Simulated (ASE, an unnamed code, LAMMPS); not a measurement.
**A faulty run on Σ13 (111) twist boundary in Si (156 atoms)**

Program: the unnamed code. The cell: 156 Si.

Input file input.yaml:

```yaml
crystal:
  lattice:
    - [13.84639, 0.0, 0.0]
    - [-6.92319, 11.99132, 0.0]
    - [0.0, 0.0, 18.56474]
  atoms:
    - { symbol: Si, position: [0.92241, 0.67744, 0.44147] }
    - { symbol: Si, position: [0.92318, 0.67715, 0.0634] }
    - { symbol: Si, position: [0.82374, 0.37039, 0.44999] }
    - { symbol: Si, position: [0.82452, 0.3701, 0.07192] }
    - { symbol: Si, position: [0.9627, 0.54611, 0.11223] }
    - { symbol: Si, position: [0.96433, 0.54839, 0.23846] }
    - { symbol: Si, position: [0.7698, 0.07349, 0.44999] }
    - { symbol: Si, position: [0.76874, 0.07271, 0.07192] }
    - { symbol: Si, position: [0.88619, 0.24995, 0.11534] }
    - { symbol: Si, position: [0.88808, 0.2459, 0.24128] }
    - { symbol: Si, position: [0.93971, 0.11463, 0.27492] }
    - { symbol: Si, position: [0.94037, 0.11301, 0.40115] }
    - { symbol: Si, position: [0.6868, 0.74609, 0.44799] }
    - { symbol: Si, position: [0.67496, 0.76261, 0.06091] }
    - { symbol: Si, position: [0.80656, 0.93453, 0.11223] }
    - { symbol: Si, position: [0.80722, 0.93291, 0.23846] }
    - { symbol: Si, position: [0.6123, 0.46111, 0.45248] }
    - { symbol: Si, position: [0.59578, 0.43275, 0.06539] }
    [... 132 atom lines left out ...]
    - { symbol: Si, position: [0.73378, 0.78262, 0.59297] }
    - { symbol: Si, position: [0.73134, 0.78094, 0.72514] }
    - { symbol: Si, position: [0.7826, 0.95752, 0.77492] }
    - { symbol: Si, position: [0.78422, 0.95686, 0.90115] }
    - { symbol: Si, position: [0.85884, 0.73129, 0.7721] }
    - { symbol: Si, position: [0.86073, 0.73722, 0.89804] }
kpoints:
  mp_grid: { grid: [0, 1, 1] }
hamiltonian:
  xc: pbe
scf:
  occupations: { method: fermi_dirac, width: 0.05 }
  max_iter: 100
output:
  forces: true
```

Launch:

```
dft run input.yaml --threads 8 --pin off --max-ram 15872MiB --backend cpu --events-out ev --progress --plain --runs-dir out
```

Log:

```text
Error: invalid value for `kpoints.mp_grid.grid`: each dimension must be in 1..=255
```

It took 0.06 s on 8 threads of AMD EPYC 7R43, shared host; peak memory 0.091 GiB.

Q: Name the fault and the fix.

A zero in the k-mesh: kpoints.mp_grid.grid = [0, 1, 1].

The fix is to set kpoints.mp_grid.grid back to [1, 1, 1].

The program refused it before any cycle.

[Logs are printed without paths, hosts, clocks, repeated set-up lines and the standing remarks that a program may print on its own settings, such as how far it seeks lower states.]

[Hosts, paths, dates, database ids (printed as entryN), source tags and the programs' standing remarks are cut or masked in the printed files.]
